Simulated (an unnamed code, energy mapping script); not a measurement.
# LaGdBr2O2 monolayer: energy mapping under LDA+U (4.5 eV), part 2 of 3

Aim: the exchange couplings of LaGdBr2O2 monolayer from the energies of a few collinear orders, and the ordering temperature that they give.

LDA with U = 4.5 eV on Gd f, ortho-atomic projectors; plane waves, U on orthogonalised atomic orbitals unless named otherwise, collinear spin, no spin–orbit coupling.

So far. Step 3 (Parallel start in cell A (12 atoms)): The run ends ferromagnetic. Step 4 (Order 2: compensated +−, cell A of 12 atoms): The run ends antiferromagnetic, 0.46 meV a magnetic atom below the parallel order of its cell.

## 5. Parallel start in cell B (12 atoms)

A new cell needs its own zero of energy.

This run holds the same structure in another cell (a 4.035 → 5.706 Å, γ 90.0 → 45.0°).

Contents of input.yaml:

```yaml
crystal:
  lattice:
    - [4.034636, 4.034636, 0.0]
    - [0.0, 8.069272, 0.0]
    - [0.0, 0.0, 20.620559]
  atoms:
    - { symbol: La, position: [0.0, 0.0, 0.44147] }
    - { symbol: La, position: [0.0, 0.5, 0.44147] }
    - { symbol: Gd, position: [0.5, 0.0, 0.557087], spin: 7.0 }
    - { symbol: Gd, position: [0.5, 0.5, 0.557087], spin: 7.0 }
    - { symbol: Br, position: [0.5, 0.0, 0.363715] }
    - { symbol: Br, position: [0.5, 0.5, 0.363715] }
    - { symbol: O, position: [0.5, 0.75, 0.502741] }
    - { symbol: O, position: [0.5, 0.25, 0.502741] }
    - { symbol: O, position: [0.0, 0.25, 0.502741] }
    - { symbol: O, position: [0.0, 0.75, 0.502741] }
    - { symbol: Br, position: [0.0, 0.0, 0.636285] }
    - { symbol: Br, position: [0.0, 0.5, 0.636285] }
magnetization:
  spin_polarized: true
kpoints:
  mp_grid: { grid: [7, 7, 1] }
hamiltonian:
  xc: lda
  hubbard:
    sites:
      - { species: Gd, l: f, u_eff: 4.5 }
      - { site: 2, l: f, u_eff: 4.5, starting_ns: [{ spin: up, occupation_matrix: gd2_major }, { spin: down, occupation_matrix: gd2_minor }] }
      - { site: 3, l: f, u_eff: 4.5, starting_ns: [{ spin: up, occupation_matrix: gd2_major }, { spin: down, occupation_matrix: gd2_minor }] }
    projectors: ortho-atomic
    occupation_matrices:
      gd2_major:
        matrix:
          - [0.999, 0.0, 0.0, 0.0, 0.0, 0.0, 0.0]
          - [0.0, 0.999, 0.0, 0.0, 0.0, 0.0, 0.0]
          - [0.0, 0.0, 0.999, 0.0, 0.0, 0.0, 0.0]
          - [0.0, 0.0, 0.0, 0.998, 0.0, 0.0, 0.0]
          - [0.0, 0.0, 0.0, 0.0, 0.999, 0.0, 0.0]
          - [0.0, 0.0, 0.0, 0.0, 0.0, 0.999, 0.0]
          - [0.0, 0.0, 0.0, 0.0, 0.0, 0.0, 0.999]
      gd2_minor:
        matrix:
          - [0.008, 0.0, 0.0, 0.0, 0.0, 0.0, 0.0]
          - [0.0, 0.006, 0.0, 0.0, 0.0, -0.002, 0.0]
          - [0.0, 0.0, 0.006, 0.0, 0.0, 0.0, 0.002]
          - [0.0, 0.0, 0.0, 0.018, 0.0, 0.0, 0.0]
          - [0.0, 0.0, 0.0, 0.0, 0.01, 0.0, 0.0]
          - [0.0, -0.002, 0.0, 0.0, 0.0, 0.012, 0.0]
          - [0.0, 0.0, 0.002, 0.0, 0.0, 0.0, 0.012]
scf:
  occupations: { method: fermi_dirac, width: 0.05 }
output:
  eigenvalues: true
```

Launch:

```
> dft run input.yaml --threads 4 --pin off --max-ram 8192MiB --backend cpu --events-out ev --progress --plain --runs-dir out
```

Numbers of over 12 decimals in the logs are rounded to 6 here.

Output:

```text
[...]
Crystal: 12 atoms, lattice volume = 671.335 Å³
Basis set: ecut = 420 eV, 13177 PW (Γ)
Bands: 75, of which v1, the nominal top of the filled ones, is band 55 counted from 1 (54 counted from 0)
Symmetry: 16 space group operations
[...]
k-points: 10 of 49
[...]
Starting moments: Σ|m| = 14 μB on 2 of 12 sites
[...]
k-point 1 ↑: bands = [... 51 lower, -2.8819, -2.7267, -2.6986, -2.5629, -2.5019, -2.3757, -2.3736, -2.0116, ... 16 higher]
  k-point 2 ↑: bands = [... 51 lower, -2.9625, -2.7525, -2.7493, -2.7205, -2.5238, -2.4808, -2.2699, -2.2272, ... 16 higher]
  k-point 9 ↓: bands = [... 51 lower, 2.5328, 2.5981, 2.5996, 2.6413, 2.6438, 2.6720, 2.6743, 2.7168, ... 16 higher]
Occupation matrices written to <dir>
[key lines of the parts left out:]
SCF converged after 15 iterations
Magnetization: 14.0000 μB (62.0000 up, 48.0000 down)
Free energy (F): -43426.976431 eV
Fermi energy:    0.130577 eV
```

Elapsed: 69 s, on 4 threads of Arm Neoverse V1, shared host; peak memory 2 GiB.

The run ends ferromagnetic. For each magnetic atom its energy differs from the parallel run of the first cell by 0.10 meV, an error that one common reference would have brought in.

## 6. Run 4 (compensated +−; cell B, 12 atoms)

This order reverses 4 of the 4 neighbours at 4.04 Å and 0 of the 4 neighbours at 5.71 Å, counted for an average magnetic atom.

Edit input.yaml of step 5 so:

```diff
@@ -9,3 +9,3 @@
     - { symbol: Gd, position: [0.5, 0.0, 0.557087], spin: 7.0 }
-    - { symbol: Gd, position: [0.5, 0.5, 0.557087], spin: 7.0 }
+    - { symbol: Gd, position: [0.5, 0.5, 0.557087], spin: -7.0 }
     - { symbol: Br, position: [0.5, 0.0, 0.363715] }
@@ -28,3 +28,3 @@
       - { site: 2, l: f, u_eff: 4.5, starting_ns: [{ spin: up, occupation_matrix: gd2_major }, { spin: down, occupation_matrix: gd2_minor }] }
-      - { site: 3, l: f, u_eff: 4.5, starting_ns: [{ spin: up, occupation_matrix: gd2_major }, { spin: down, occupation_matrix: gd2_minor }] }
+      - { site: 3, l: f, u_eff: 4.5, starting_ns: [{ spin: up, occupation_matrix: gd2_minor }, { spin: down, occupation_matrix: gd2_major }] }
     projectors: ortho-atomic
```

Output:

```text
[...]
Crystal: 12 atoms, lattice volume = 671.335 Å³
Basis set: ecut = 420 eV, 13177 PW (Γ)
Bands: 75, of which v1, the nominal top of the filled ones, is band 55 counted from 1 (54 counted from 0)
Symmetry: 8 space group operations
[...]
k-points: 10 of 49
[...]
Starting moments: Σ|m| = 14 μB on 2 of 12 sites
[...]
k-point 1 ↑: bands = [... 51 lower, -2.0187, -1.9555, -1.9504, -1.9142, 2.1132, 2.5651, 2.6232, 2.6447, ... 16 higher]
  k-point 2 ↑: bands = [... 51 lower, -2.2625, -2.0286, -1.9692, -1.9309, 2.3599, 2.5956, 2.6496, 2.6506, ... 16 higher]
  k-point 9 ↓: bands = [... 51 lower, -2.2209, -2.1682, -2.0687, -1.9851, 2.4662, 2.5201, 2.5348, 2.5385, ... 16 higher]
Occupation matrices written to <dir>
[key lines of the parts left out:]
SCF converged after 13 iterations
Magnetization: 0.0000 μB (55.0000 up, 55.0000 down)
Free energy (F): -43426.977826 eV
Fermi energy:    0.130767 eV
```

Elapsed: 32 s, on 4 threads; peak memory 1.9 GiB.

The run ends antiferromagnetic, 0.70 meV a magnetic atom below the parallel order of its cell.

## 7. Order 5: parallel, cell C of 18 atoms

A new cell needs its own zero of energy.

Contents of input.yaml:

```yaml
crystal:
  lattice:
    - [4.034636, 4.034636, 0.0]
    - [0.0, 12.103908, 0.0]
    - [0.0, 0.0, 20.620559]
  atoms:
    - { symbol: La, position: [0.0, 0.0, 0.44147] }
    - { symbol: La, position: [0.0, 0.333333333, 0.44147] }
    - { symbol: La, position: [0.0, 0.666666667, 0.44147] }
    - { symbol: Gd, position: [0.5, 0.0, 0.557087], spin: 7.0 }
    - { symbol: Gd, position: [0.5, 0.333333333, 0.557087], spin: 7.0 }
    - { symbol: Gd, position: [0.5, 0.666666667, 0.557087], spin: 7.0 }
    - { symbol: Br, position: [0.5, 0.0, 0.363715] }
    - { symbol: Br, position: [0.5, 0.333333333, 0.363715] }
    - { symbol: Br, position: [0.5, 0.666666667, 0.363715] }
    - { symbol: O, position: [0.5, 0.833333333, 0.502741] }
    - { symbol: O, position: [0.5, 0.166666667, 0.502741] }
    - { symbol: O, position: [0.5, 0.5, 0.502741] }
    - { symbol: O, position: [0.0, 0.166666667, 0.502741] }
    - { symbol: O, position: [0.0, 0.5, 0.502741] }
    - { symbol: O, position: [0.0, 0.833333333, 0.502741] }
    - { symbol: Br, position: [0.0, 0.0, 0.636285] }
    - { symbol: Br, position: [0.0, 0.333333333, 0.636285] }
    - { symbol: Br, position: [0.0, 0.666666667, 0.636285] }
magnetization:
  spin_polarized: true
kpoints:
  mp_grid: { grid: [7, 7, 1] }
hamiltonian:
  xc: lda
  hubbard:
    sites:
      - { species: Gd, l: f, u_eff: 4.5 }
      - { site: 3, l: f, u_eff: 4.5, starting_ns: [{ spin: up, occupation_matrix: gd2_major }, { spin: down, occupation_matrix: gd2_minor }] }
      - { site: 4, l: f, u_eff: 4.5, starting_ns: [{ spin: up, occupation_matrix: gd2_major }, { spin: down, occupation_matrix: gd2_minor }] }
      - { site: 5, l: f, u_eff: 4.5, starting_ns: [{ spin: up, occupation_matrix: gd2_major }, { spin: down, occupation_matrix: gd2_minor }] }
    projectors: ortho-atomic
    occupation_matrices:
      gd2_major:
        matrix:
          - [0.999, 0.0, 0.0, 0.0, 0.0, 0.0, 0.0]
          - [0.0, 0.999, 0.0, 0.0, 0.0, 0.0, 0.0]
          - [0.0, 0.0, 0.999, 0.0, 0.0, 0.0, 0.0]
          - [0.0, 0.0, 0.0, 0.998, 0.0, 0.0, 0.0]
          - [0.0, 0.0, 0.0, 0.0, 0.999, 0.0, 0.0]
          - [0.0, 0.0, 0.0, 0.0, 0.0, 0.999, 0.0]
          - [0.0, 0.0, 0.0, 0.0, 0.0, 0.0, 0.999]
      gd2_minor:
        matrix:
          - [0.008, 0.0, 0.0, 0.0, 0.0, 0.0, 0.0]
          - [0.0, 0.006, 0.0, 0.0, 0.0, -0.002, 0.0]
          - [0.0, 0.0, 0.006, 0.0, 0.0, 0.0, 0.002]
          - [0.0, 0.0, 0.0, 0.018, 0.0, 0.0, 0.0]
          - [0.0, 0.0, 0.0, 0.0, 0.01, 0.0, 0.0]
          - [0.0, -0.002, 0.0, 0.0, 0.0, 0.012, 0.0]
          - [0.0, 0.0, 0.002, 0.0, 0.0, 0.0, 0.012]
scf:
  occupations: { method: fermi_dirac, width: 0.05 }
output:
  eigenvalues: true
```

Output:

```text
[...]
Crystal: 18 atoms, lattice volume = 1007.002 Å³
Basis set: ecut = 420 eV, 19673 PW (Γ)
Bands: 112, of which v1, the nominal top of the filled ones, is band 83 counted from 1 (82 counted from 0)
Symmetry: 12 space group operations
[...]
k-points: 16 of 49
[...]
Starting moments: Σ|m| = 21 μB on 3 of 18 sites
[...]
k-point 1 ↑: bands = [... 79 lower, -2.7490, -2.7380, -2.6931, -2.5558, -2.4134, -2.3691, -2.3492, -2.2688, ... 25 higher]
  k-point 2 ↑: bands = [... 79 lower, -2.7266, -2.6986, -2.6248, -2.5975, -2.5629, -2.4085, -2.3736, -2.3165, ... 25 higher]
  k-point 15 ↓: bands = [... 79 lower, 2.6173, 2.6300, 2.6472, 2.6561, 2.6662, 2.6769, 2.6800, 2.6857, ... 25 higher]
Occupation matrices written to <dir>
[key lines of the parts left out:]
SCF converged after 14 iterations
Magnetization: 21.0000 μB (93.0000 up, 72.0000 down)
Free energy (F): -65140.464741 eV
Fermi energy:    0.131042 eV
```

The job ended after 4.5 min (4 threads; peak memory 4.7 GiB; 17 min of CPU time).

The run ends ferromagnetic. For each magnetic atom its energy differs from the parallel run of the first cell by 0.07 meV, an error that one common reference would have brought in.

## 8. Uncompensated ++− start in cell C (18 atoms)

This order reverses 2.67 of the 4 neighbours at 4.04 Å and 1.33 of the 4 neighbours at 5.71 Å, counted for an average magnetic atom.

Edit input.yaml of step 7 so:

```diff
@@ -11,3 +11,3 @@
     - { symbol: Gd, position: [0.5, 0.333333333, 0.557087], spin: 7.0 }
-    - { symbol: Gd, position: [0.5, 0.666666667, 0.557087], spin: 7.0 }
+    - { symbol: Gd, position: [0.5, 0.666666667, 0.557087], spin: -7.0 }
     - { symbol: Br, position: [0.5, 0.0, 0.363715] }
@@ -35,3 +35,3 @@
       - { site: 4, l: f, u_eff: 4.5, starting_ns: [{ spin: up, occupation_matrix: gd2_major }, { spin: down, occupation_matrix: gd2_minor }] }
-      - { site: 5, l: f, u_eff: 4.5, starting_ns: [{ spin: up, occupation_matrix: gd2_major }, { spin: down, occupation_matrix: gd2_minor }] }
+      - { site: 5, l: f, u_eff: 4.5, starting_ns: [{ spin: up, occupation_matrix: gd2_minor }, { spin: down, occupation_matrix: gd2_major }] }
     projectors: ortho-atomic
```

Output:

```text
[...]
Crystal: 18 atoms, lattice volume = 1007.002 Å³
Basis set: ecut = 420 eV, 19673 PW (Γ)
Bands: 112, of which v1, the nominal top of the filled ones, is band 83 counted from 1 (82 counted from 0)
Symmetry: 4 space group operations
[...]
k-points: 16 of 49
[...]
Starting moments: Σ|m| = 21 μB on 3 of 18 sites
[...]
k-point 1 ↑: bands = [... 79 lower, -2.2884, -2.1699, -1.9992, -1.9605, -1.9503, -1.9346, -1.8846, 2.0528, ... 25 higher]
  k-point 2 ↑: bands = [... 79 lower, -2.3269, -2.1354, -2.1106, -1.9875, -1.9451, -1.9438, -1.9298, 2.1858, ... 25 higher]
  k-point 15 ↓: bands = [... 79 lower, 2.5040, 2.5406, 2.5551, 2.5699, 2.5849, 2.6215, 2.6330, 2.6508, ... 25 higher]
Occupation matrices written to <dir>
[key lines of the parts left out:]
SCF converged after 14 iterations
Magnetization: 7.0000 μB (86.0000 up, 79.0000 down)
Free energy (F): -65140.466263 eV
Fermi energy:    0.130848 eV
```

It took 4.1 min on 4 threads; peak memory 4.8 GiB; 16 min of CPU time.

The run ends ferrimagnetic, 0.51 meV a magnetic atom below the parallel order of its cell.

## 9. Parallel start in cell D (18 atoms)

A new cell needs its own zero of energy.

This run holds the same structure in another cell (a 5.706 → 4.035 Å, γ 45.0 → 90.0°).

Edit input.yaml of step 8 so:

```diff
@@ -2,3 +2,3 @@
   lattice:
-    - [4.034636, 4.034636, 0.0]
+    - [4.034636, 0.0, 0.0]
     - [0.0, 12.103908, 0.0]
@@ -9,11 +9,11 @@
     - { symbol: La, position: [0.0, 0.666666667, 0.44147] }
-    - { symbol: Gd, position: [0.5, 0.0, 0.557087], spin: 7.0 }
-    - { symbol: Gd, position: [0.5, 0.333333333, 0.557087], spin: 7.0 }
-    - { symbol: Gd, position: [0.5, 0.666666667, 0.557087], spin: -7.0 }
-    - { symbol: Br, position: [0.5, 0.0, 0.363715] }
-    - { symbol: Br, position: [0.5, 0.333333333, 0.363715] }
-    - { symbol: Br, position: [0.5, 0.666666667, 0.363715] }
-    - { symbol: O, position: [0.5, 0.833333333, 0.502741] }
-    - { symbol: O, position: [0.5, 0.166666667, 0.502741] }
-    - { symbol: O, position: [0.5, 0.5, 0.502741] }
+    - { symbol: Gd, position: [0.5, 0.166666667, 0.557087], spin: 7.0 }
+    - { symbol: Gd, position: [0.5, 0.5, 0.557087], spin: 7.0 }
+    - { symbol: Gd, position: [0.5, 0.833333333, 0.557087], spin: 7.0 }
+    - { symbol: Br, position: [0.5, 0.166666667, 0.363715] }
+    - { symbol: Br, position: [0.5, 0.5, 0.363715] }
+    - { symbol: Br, position: [0.5, 0.833333333, 0.363715] }
+    - { symbol: O, position: [0.5, 0.0, 0.502741] }
+    - { symbol: O, position: [0.5, 0.333333333, 0.502741] }
+    - { symbol: O, position: [0.5, 0.666666667, 0.502741] }
     - { symbol: O, position: [0.0, 0.166666667, 0.502741] }
@@ -27,3 +27,3 @@
 kpoints:
-  mp_grid: { grid: [7, 7, 1] }
+  mp_grid: { grid: [7, 3, 1] }
 hamiltonian:
@@ -35,3 +35,3 @@
       - { site: 4, l: f, u_eff: 4.5, starting_ns: [{ spin: up, occupation_matrix: gd2_major }, { spin: down, occupation_matrix: gd2_minor }] }
-      - { site: 5, l: f, u_eff: 4.5, starting_ns: [{ spin: up, occupation_matrix: gd2_minor }, { spin: down, occupation_matrix: gd2_major }] }
+      - { site: 5, l: f, u_eff: 4.5, starting_ns: [{ spin: up, occupation_matrix: gd2_major }, { spin: down, occupation_matrix: gd2_minor }] }
     projectors: ortho-atomic
```

Output:

```text
[...]
Crystal: 18 atoms, lattice volume = 1007.002 Å³
Basis set: ecut = 420 eV, 19681 PW (Γ)
Bands: 112, of which v1, the nominal top of the filled ones, is band 83 counted from 1 (82 counted from 0)
Symmetry: 12 space group operations
[...]
k-points: 8 of 21
[...]
Starting moments: Σ|m| = 21 μB on 3 of 18 sites
[...]
k-point 1 ↑: bands = [... 79 lower, -2.7482, -2.6533, -2.5297, -2.4803, -2.3705, -2.3541, -2.2022, -2.1876, ... 25 higher]
  k-point 2 ↑: bands = [... 79 lower, -2.8574, -2.6907, -2.6907, -2.6059, -2.3976, -2.1868, -2.1868, -2.1769, ... 25 higher]
  k-point 7 ↓: bands = [... 79 lower, 2.6304, 2.6324, 2.6515, 2.6677, 2.6797, 2.6952, 2.6966, 2.7056, ... 25 higher]
Occupation matrices written to <dir>
[key lines of the parts left out:]
SCF converged after 14 iterations
Magnetization: 21.0000 μB (93.0000 up, 72.0000 down)
Free energy (F): -65140.464934 eV
Fermi energy:    0.127726 eV
```

Run time: 2.4 min. Hardware: 4 threads; peak memory 3.3 GiB.

The run ends ferromagnetic. For each magnetic atom its energy differs from the parallel run of the first cell by 0.01 meV, an error that one common reference would have brought in.

(Continued in part 3 of 3.)

[Logs and program files are shortened in this print: banners, set-up blocks, solver, clock and traceback lines can be left out without a mark of their own.]

[Logs are printed without paths, hosts, clocks, repeated set-up lines and the standing remarks that a program may print on its own settings, such as how far it seeks lower states.]

[Hosts, paths, dates, database ids (printed as entryN), source tags and the programs' standing remarks are cut or masked in the printed files.]

[Where a cell is said to come from a database of computed structures, the database is the Materials Project.]
